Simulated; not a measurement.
## Scatterers in a linear Ag chain

Wanted: T(E), conductance and thermopower of the chain with each of a few defects.

Calculated with an electronic-structure code; DFT PBE, plane waves, PAW; relaxation of a chain's period, in the first sound run; inputs show where later runs differ.

This is a report of a sequence of runs, with most program output left out.

**1. The structure**

The cell holds 1 atom: 1 Ag. Cell: a = 7.500 Å, b = 7.500 Å, c = 2.697 Å, α = 90.0°, β = 90.0°, γ = 90.0°. Vacuum lies along a and b. The structure's axis is c.

**2. Relaxing the period**

Band widths follow the bond lengths, so the chain is relaxed first. The atoms and the third cell vector are free; the box across stays fixed as vacuum. Moments are seeded so that a magnetic state can form if it lies lower. A Fermi-Dirac smearing is set since the result may be a metal. The pressure printed is a third of the stress's trace over the whole box, vacuum included; only the stress along the axis is relaxed.

The input, input.yaml:

```yaml
crystal:
  lattice:
    - [7.5, 0.0, 0.0]
    - [0.0, 7.5, 0.0]
    - [0.0, 0.0, 2.697]
  atoms:
    - { symbol: Ag, position: [0.5, 0.5, 0.0], spin: 0.5 }
magnetization:
  spin_polarized: true
kpoints:
  mp_grid: { grid: [1, 1, 30] }
scf:
  occupations: { method: fermi_dirac, width: 0.05 }
hamiltonian:
  xc: pbe
relax:
  cell: { fix: [a, b, alpha, beta, gamma] }
  max_steps: 60
```

Run with:

```
> dft run input.yaml --threads 4 --pin off --max-ram 8192MiB --backend cpu --events-out ev --progress --plain --runs-dir out
```

Elapsed: 4.7 s, on 4 threads of Arm Neoverse V2, shared host; peak memory 0.39 GiB; 16 s of CPU time.

Relaxation path:

```
step  energy less that of the first step (eV)  largest force component (eV/Å)  pressure (GPa)  volume (Å³)
   1                                   0.0000                          0.0000           -0.24       151.71
   2                                  -0.0027                          0.0000           -0.17       150.51
   3                                  -0.0036                          0.0000           -0.09       149.24
  4*                                  -0.0034                          0.0000           -0.08       149.24
```

Relaxation steps marked * repeat the geometry before them on a plane-wave basis chosen anew for their cell, so energy and pressure can jump there.

```
cell as run  before  after  change
      c (Å)   2.697  2.653  -1.6 %
```

The relaxed structure:

```xyz
1
Lattice="7.5000 0.0000 0.0000 0.0000 7.5000 0.0000 0.0000 0.0000 2.6531" Properties=species:S:1:pos:R:3
Ag    3.7500    3.7500    0.0000
```

Numbers from this step:

- energy at zero smearing: -7589.2177 eV
- cell length along the wire: 2.653 Å

The cell's length comes to 2.653 Å with no moment.

**3. Bands of the perfect wire**

This step: DFT PBE, plane waves, PAW; channels and complex bands of a perfect chain.

At the relaxed period the Bloch states of the perfect chain are found at each energy: those that move forward count the open channels, and those that decay describe how a disturbance dies away inside the wire itself. An energy step of 0.035 eV is under the 0.039 eV that the program asks for its thermal average at 300 K.

The input, input.yaml:

```yaml
crystal:
  lattice:
    - [7.5, 0.0, 0.0]
    - [0.0, 7.5, 0.0]
    - [0.0, 0.0, 2.6531019302]
  atoms:
    - { symbol: Ag, position: [0.5, 0.5, 0.0] }
kpoints:
  mp_grid: { grid: [1, 1, 31] }
scf:
  occupations: { method: fermi_dirac, width: 0.05 }
hamiltonian:
  xc: pbe
output:
  transmission:
    e_range: [-2, 2]
    de: 0.035
    kmesh: [1, 1]
    reduced_basis: true
    leads: [[0, 0]]
```

Elapsed: 6.7 s, on 4 threads; peak memory 0.44 GiB; 23 s of CPU time.

Numbers from this step:

| Property | Result |
| --- | --- |
| energy at zero smearing | -7589.2159 eV |
| channels at the energy nearest the Fermi level, one spin | 1 |
| conductance of the lead as this run defines it | 1.0000 G₀ |
| band gap | 0 eV |

Table of open channels of the lead, one spin by energy, zero at the Fermi level:

energy (eV), open channels of the lead, one spin and a bar:
```
   -2.000       3.00 ##############################
   -1.790       1.00 ##########
   -1.615       0.00 
   -1.405       0.00 
   -1.195       0.00 
   -0.985       1.00 ##########
   -0.810       1.00 ##########
   -0.600       1.00 ##########
   -0.390       1.00 ##########
   -0.215       1.00 ##########
   -0.005       1.00 ##########
    0.205       1.00 ##########
    0.415       1.00 ##########
    0.590       1.00 ##########
    0.800       1.00 ##########
    1.010       1.00 ##########
    1.185       1.00 ##########
    1.395       1.00 ##########
    1.605       1.00 ##########
    1.815       1.00 ##########
```

The slowest values at each energy, most degenerate partners merged, listed up to 1.5 1/Å. Im kz of the slowest decaying states against energy, zero at the Fermi level:

```
energy (eV)  decay 1 (Å⁻¹)  decay 2 (Å⁻¹)  decay 3 (Å⁻¹)  decay 4 (Å⁻¹)
     -2.000          0.574          0.777          0.777           1.36
     -1.790          0.200          0.498          0.875          0.875
     -1.615          0.187          0.276          0.425          0.939
     -1.405          0.293          0.317          0.338           1.00
     -1.195          0.152          0.370          0.383           1.05
     -0.985          0.418          0.433           1.10           1.10
     -0.810          0.441          0.479           1.13           1.13
     -0.600          0.463          0.529           1.16           1.16
     -0.390          0.480          0.573           1.19           1.19
     -0.215          0.491          0.606           1.17           1.22
     -0.005          0.501          0.642           1.14           1.23
      0.205          0.507          0.675           1.12           1.21
      0.415          0.509          0.705           1.09           1.19
      0.590          0.509          0.727           1.07           1.18
      0.800          0.506          0.752           1.04           1.16
      1.010            0.5          0.774           1.01           1.14
      1.185          0.492          0.791          0.987           1.13
      1.395          0.480          0.810          0.957           1.11
      1.605          0.465          0.827          0.926           1.09
      1.815          0.446          0.843          0.893           1.06
```

By hand: the program gives 1.3774 × 10^14 S/m² over the cell's cross-section of 56.25 Å² = 5.625 × 10^-19 m², so one cell conducts 7.748 × 10^-5 S. Divided by G0 = 2e²/h = 7.748 × 10^-5 S this is 1.000 G0, a resistance of 12.9 kΩ.

At the computed energy nearest the Fermi level there are 1 channel a spin, and the thermal average gives 1.000 G₀.

**4. Relaxation of the scattering region, 13 atoms, spin none, defect F placed at the side, top site**

This step: DFT PBE, plane waves, PAW; relaxation of a junction in a chain, ends held.

System of this step: linear Ag chain, F placed at the side, top site. The cell holds 13 atoms: 12 Ag and 1 F. Its edges and angles: a = 7.500 Å, b = 7.500 Å, c = 31.837 Å, α = 90.0°, β = 90.0°, γ = 90.0°. Regions: held atoms, 7 atoms (7 Ag); free atoms, 6 atoms (5 Ag and 1 F). Vacuum lies along a and b. The structure's axis is c.

6 atoms at the defect are free to relax, while 7 stay where the perfect chain has them, so that the ends still repeat as a lead.

The input, input.yaml:

```yaml
crystal:
  lattice:
    - [7.5, 0.0, 0.0]
    - [0.0, 7.5, 0.0]
    - [0.0, 0.0, 31.8372231622]
  atoms:
    - { symbol: Ag, position: [0.5, 0.5, 0.0] }
    - { symbol: Ag, position: [0.5, 0.5, 0.083333333] }
    - { symbol: Ag, position: [0.5, 0.5, 0.166666667] }
    - { symbol: Ag, position: [0.5, 0.5, 0.25] }
    - { symbol: Ag, position: [0.5, 0.5, 0.333333333] }
    - { symbol: Ag, position: [0.5, 0.5, 0.416666667] }
    - { symbol: Ag, position: [0.5, 0.5, 0.5] }
    - { symbol: Ag, position: [0.5, 0.5, 0.583333333] }
    - { symbol: Ag, position: [0.5, 0.5, 0.666666667] }
    - { symbol: Ag, position: [0.5, 0.5, 0.75] }
    - { symbol: Ag, position: [0.5, 0.5, 0.833333333] }
    - { symbol: Ag, position: [0.5, 0.5, 0.916666667] }
    - { symbol: F, position: [0.5, 0.761253333, 0.5] }
kpoints:
  mp_grid: { grid: [1, 1, 2] }
scf:
  occupations: { method: fermi_dirac, width: 0.05 }
hamiltonian:
  xc: pbe
relax:
  constraints: [{ sites: [0, 1, 2, 3, 9, 10, 11] }]
  f_tol: 0.03
  max_steps: 40
```

Run time: 70 s. Hardware: 4 threads; peak memory 2.4 GiB.

This run has no spin polarisation although its electron count is odd.

The steps of the relaxation:

```
step  energy less that of the first step (eV)  largest force component (eV/Å)
   1                                   0.0000                          0.9976
   2                                  -0.0570                          0.5151
   3                                  -0.1642                          0.2511
   4                                  -0.3031                          0.2683
   5                                  -0.4402                          0.1732
   6                                  -0.5343                          0.1871
   7                                  -0.6239                          0.1176
   8                                  -0.6597                          0.1359
   9                                  -0.6668                          0.1419
  10                                  -0.6744                          0.0249
  11                                  -0.6744                          0.0251
  12                                  -0.6759                          0.0138
  13                                  -0.6768                          0.0115
```

The run keeps the 4 symmetry operations that it works with, so distortions that break them were not tested.

The atoms that moved most (Å):

```
atom     dx      dy      dz  length
 Ag7  0.000  -1.408   0.000   1.408
 F13  0.000  -1.079   0.000   1.079
 Ag6  0.000   0.320   0.369   0.488
 Ag8  0.000   0.320  -0.369   0.488
 Ag9  0.000  -0.124  -0.303   0.328
 Ag5  0.000  -0.124   0.303   0.328
```

This step gave:

```yaml
energy_at_zero_smearing: -91878.4738 eV
```

The largest force component on a free atom ends at 0.012 eV/Å, under the limit of 0.03. F ends nearest to Ag at 2.29 Å, Ag at 2.35 Å and Ag at 2.35 Å. 3 atoms of the wire itself, hydrogen apart, moved by over 0.45 Å, up to 1.41 Å.

**5. Transmission between the leads, 13 atoms, spin none, defect F placed at the side, top site**

This step: DFT PBE, plane waves, PAW; transmission of a junction in a chain.

The cell is now read as a scatterer between two semi-infinite leads, named by two sites one period apart. The scattering states in its self-consistent potential are matched to the leads' states at each energy. One point across is taken, as for a wire in vacuum.

The input, input.yaml:

```yaml
crystal:
  lattice:
    - [7.5, 0.0, 0.0]
    - [0.0, 7.5, 0.0]
    - [0.0, 0.0, 31.8372231622]
  atoms:
    - { symbol: Ag, position: [0.5, 0.5, 0.0] }
    - { symbol: Ag, position: [0.5, 0.5, 0.083333333] }
    - { symbol: Ag, position: [0.5, 0.5, 0.166666667] }
    - { symbol: Ag, position: [0.5, 0.5, 0.25] }
    - { symbol: Ag, position: [0.5, 0.4834226044, 0.3428565019] }
    - { symbol: Ag, position: [0.5, 0.54260526, 0.4282588506] }
    - { symbol: Ag, position: [0.5, 0.3122253768, 0.5] }
    - { symbol: Ag, position: [0.5, 0.54260526, 0.5717411494] }
    - { symbol: Ag, position: [0.5, 0.4834226044, 0.6571434981] }
    - { symbol: Ag, position: [0.5, 0.5, 0.75] }
    - { symbol: Ag, position: [0.5, 0.5, 0.833333333] }
    - { symbol: Ag, position: [0.5, 0.5, 0.916666667] }
    - { symbol: F, position: [0.5, 0.6174306511, 0.5] }
kpoints:
  mp_grid: { grid: [1, 1, 4] }
scf:
  occupations: { method: fermi_dirac, width: 0.05 }
hamiltonian:
  xc: pbe
output:
  transmission:
    e_range: [-2, 2]
    de: 0.035
    kmesh: [1, 1]
    reduced_basis: true
    leads: [[11, 0]]
  dos: { projected: true, e_range: [-4, 3] }
  write_potential: true
  write_density: true
  volumetric_format: npy
  elf: true
```

Elapsed: 41 s, on 4 threads; peak memory 2.9 GiB; 2.6 min of CPU time.

Numbers from this step:

```
energy at zero smearing                                      : -91878.4525 eV
transmission at the energy nearest the Fermi level, one spin : 0.6108
step of the lead's Hamiltonian                               : 21.4 meV
conductance of the junction                                  : 0.6149 G₀
```

Table of transmission, one spin by energy, zero at the Fermi level:

```
energy (eV)  transmission, one spin
     -2.000                   0.414
     -1.895                   0.723
     -1.860                   0.843
     -1.790                  0.0217
     -1.685                       0
     -1.615                       0
     -1.510                       0
     -1.405                       0
     -1.300                       0
     -1.195                       0
     -1.090                  1.7e-4
     -0.985                 0.00676
     -0.915                  0.0330
     -0.810                   0.259
     -0.705                   0.648
     -0.600                   0.741
     -0.495                   0.710
     -0.390                   0.659
     -0.285                   0.618
     -0.215                   0.601
     -0.110                   0.593
     -0.005                   0.611
      0.100                   0.654
      0.205                   0.723
      0.310                   0.810
      0.415                   0.901
      0.485                   0.952
      0.590                   0.996
      0.625                   1.000
      0.695                   0.992
      0.800                   0.947
      0.905                   0.881
      1.010                   0.809
      1.115                   0.741
      1.185                   0.700
      1.290                   0.644
      1.395                   0.593
      1.500                   0.545
      1.605                   0.498
      1.710                   0.449
      1.815                   0.397
      1.885                   0.362
```

The open channels of the lead, one spin by energy, zero at the Fermi level:

energy (eV), open channels of the lead, one spin and a bar:
```
   -2.000       3.00 ##############################
   -1.790       1.00 ##########
   -1.615       0.00 
   -1.405       0.00 
   -1.195       0.00 
   -0.985       1.00 ##########
   -0.810       1.00 ##########
   -0.600       1.00 ##########
   -0.390       1.00 ##########
   -0.215       1.00 ##########
   -0.005       1.00 ##########
    0.205       1.00 ##########
    0.415       1.00 ##########
    0.590       1.00 ##########
    0.800       1.00 ##########
    1.010       1.00 ##########
    1.185       1.00 ##########
    1.395       1.00 ##########
    1.605       1.00 ##########
    1.815       1.00 ##########
```

Projected DOS an atom over height of the atomic layer and energy from the Fermi level. Layers: Ag Ag Ag Ag Ag Ag AgF Ag Ag Ag Ag Ag (hydrogen named only where alone); broadened by a Gaussian of 0.15 eV, since few k-points sample the long cell.

Ten even steps from '_' (0.0 states/eV) to '@' (10.7 states/eV), each cell a mean:
```
________________________
________________________
________________________
________________________
________________________
________________________
________________________
________________________
________..______..______
____......______......__
________________________
________________________
________________________
::::::....::..::....::::
::::--::--==..==--::--::
**==**==%%==..==%%==**==
@@%%%%@@@@##--##@@@@%%%%
==**==##++##--##++##==**
::::::------::------::::
::::--::::::::::::::--::
::::::....::--::....::::
..____..__..--..__..____
```
Columns: height of the atomic layer (Å) from 0 to 29.2 (not evenly spaced); rows upwards: energy from the Fermi level (eV) from -3.98 to 1.47.

ELF in the cb plane at fractional x = 0.500, with atoms of Ag and F within 0.2 Å of it. It is the smooth field of the valence electrons, not physical close to the nuclei.

Ten even steps from '0' (0.01) to '9' (0.82), each cell a mean:
```
00000000000000000000000000000000000000000000
00000000000000000000000000000000000000000000
00000000010000000000000000000000000110000000
11000001111100000000012100000000011111000001
11110011111111111100245420001111111111100111
21111111222111122101589851012211112221111111
22211112222211244311798981134421122222111122
44321123332222467621786881257642222343211234
77521135664223689741598961479863224665311257
99631147986322589741256521479863236897411368
88631147996322466531111111356642236897411258
65421135765222233321245421233322224675311245
33211123443222222212478752122222223443211123
22111112222222222112589852112222222222111112
11110111111111111112478752111111111111110111
11100011111111111011345431101111111111100011
11000000111100000001122211000000011110000001
00000000000000000000111110000000000000000000
00000000000000000000000000000000000000000000
00000000000000000000000000000000000000000000
```
Columns run along c (16.0 Å, from fractional 0.25 to 0.75 of the cell), rows up along b (7.5 Å). Atoms in or near the plane, at fractional coordinates: Ag at (0.25, 0.50), Ag at (0.34, 0.48), Ag at (0.43, 0.54), Ag at (0.50, 0.31), Ag at (0.57, 0.54), Ag at (0.66, 0.48), Ag at (0.75, 0.50), F at (0.50, 0.62).

Electrostatic potential energy in the cb plane at fractional x = 0.500, with atoms of Ag and F within 0.2 Å of it. With pseudopotentials it is smooth inside the atoms' cores, unlike the true potential.

Ten even steps from '0' (-41 eV) to '9' (3 eV), each cell a mean:
```
99999999999999999999999999999999999999999999
99999999999999999999999999999999999999999999
99999999999999999999999999999999999999999999
99999999999999999999999999999999999999999999
99999999999999999999999999999999999999999999
99999999999999988999987899998899999999999999
88999999999999765689820289865579999999999998
45789987668998411268700079631148998667899875
01379973224787200048831388400026885223789741
00268851002687200048998898410027862001588620
00268851002688522368887888732258862000488730
23589973114799876788743468876789984213689853
77899987567999999998410148999999997657899987
99999999899999999997300037999999999989999999
99999999999999999998410148999999999999999999
99999999999999999998743468999999999999999999
99999999999999999999887889999999999999999999
99999999999999999999999999999999999999999999
99999999999999999999999999999999999999999999
99999999999999999999999999999999999999999999
```
Columns run along c (16.0 Å, from fractional 0.25 to 0.75 of the cell; values clipped at the 3rd and 97th percentile), rows up along b (7.5 Å). Atoms in or near the plane, at fractional coordinates: Ag at (0.25, 0.50), Ag at (0.34, 0.48), Ag at (0.43, 0.54), Ag at (0.50, 0.31), Ag at (0.57, 0.54), Ag at (0.66, 0.48), Ag at (0.75, 0.50), F at (0.50, 0.62).

Valence density in the cb plane at fractional x = 0.500, with atoms of Ag and F within 0.2 Å of it. It is the smooth field of the valence electrons, not physical close to the nuclei.

Ten steps, logarithmic in the rise over the least value, from '0' (0 e/Å³) to '9' (19 e/Å³), each cell a mean:
```
00000000000000000000000000000000000000000000
00000000000000000000000000000000000000000000
00000000000000000000000000000000000000000000
00000000000000000000000000000000000000000000
00000000000000000000011100000000000000000000
00000000000000011100134310011100000000000000
11100000110001244311367631134421000111000011
54310012332112578632478742368752112332100124
88521125775213699852367632589973125776311257
99731147997323699852133311489963237998411379
99631148997312467631122211357642137998421368
66421136775211233211356531123321125776311146
32110013442100011112589852111100012443100012
10000001111000000002699962100000000111000000
00000000000000000001589852000000000000000000
00000000000000000001256531000000000000000000
00000000000000000000112210000000000000000000
00000000000000000000000000000000000000000000
00000000000000000000000000000000000000000000
00000000000000000000000000000000000000000000
```
Columns run along c (16.0 Å, from fractional 0.25 to 0.75 of the cell), rows up along b (7.5 Å). Atoms in or near the plane, at fractional coordinates: Ag at (0.25, 0.50), Ag at (0.34, 0.48), Ag at (0.43, 0.54), Ag at (0.50, 0.31), Ag at (0.57, 0.54), Ag at (0.66, 0.48), Ag at (0.75, 0.50), F at (0.50, 0.62).

By hand: the program gives 8.4700 × 10^13 S/m² over the cell's cross-section of 56.25 Å² = 5.625 × 10^-19 m², so one cell conducts 4.764 × 10^-5 S. Divided by G0 = 2e²/h = 7.748 × 10^-5 S this is 0.615 G0, a resistance of 21.0 kΩ.

The conductance is 0.615 G₀, with 1 channel a spin open in the lead. The lead's Hamiltonian steps by 21.4 meV, which the program lets pass, though it counts in the error estimate.

[end of part 1 of 3]

[Logs are printed without paths, hosts, clocks, repeated set-up lines and the standing remarks that a program may print on its own settings, such as how far it seeks lower states.]

[Hosts, paths, dates, database ids (printed as entryN), source tags and the programs' standing remarks are cut or masked in the printed files.]
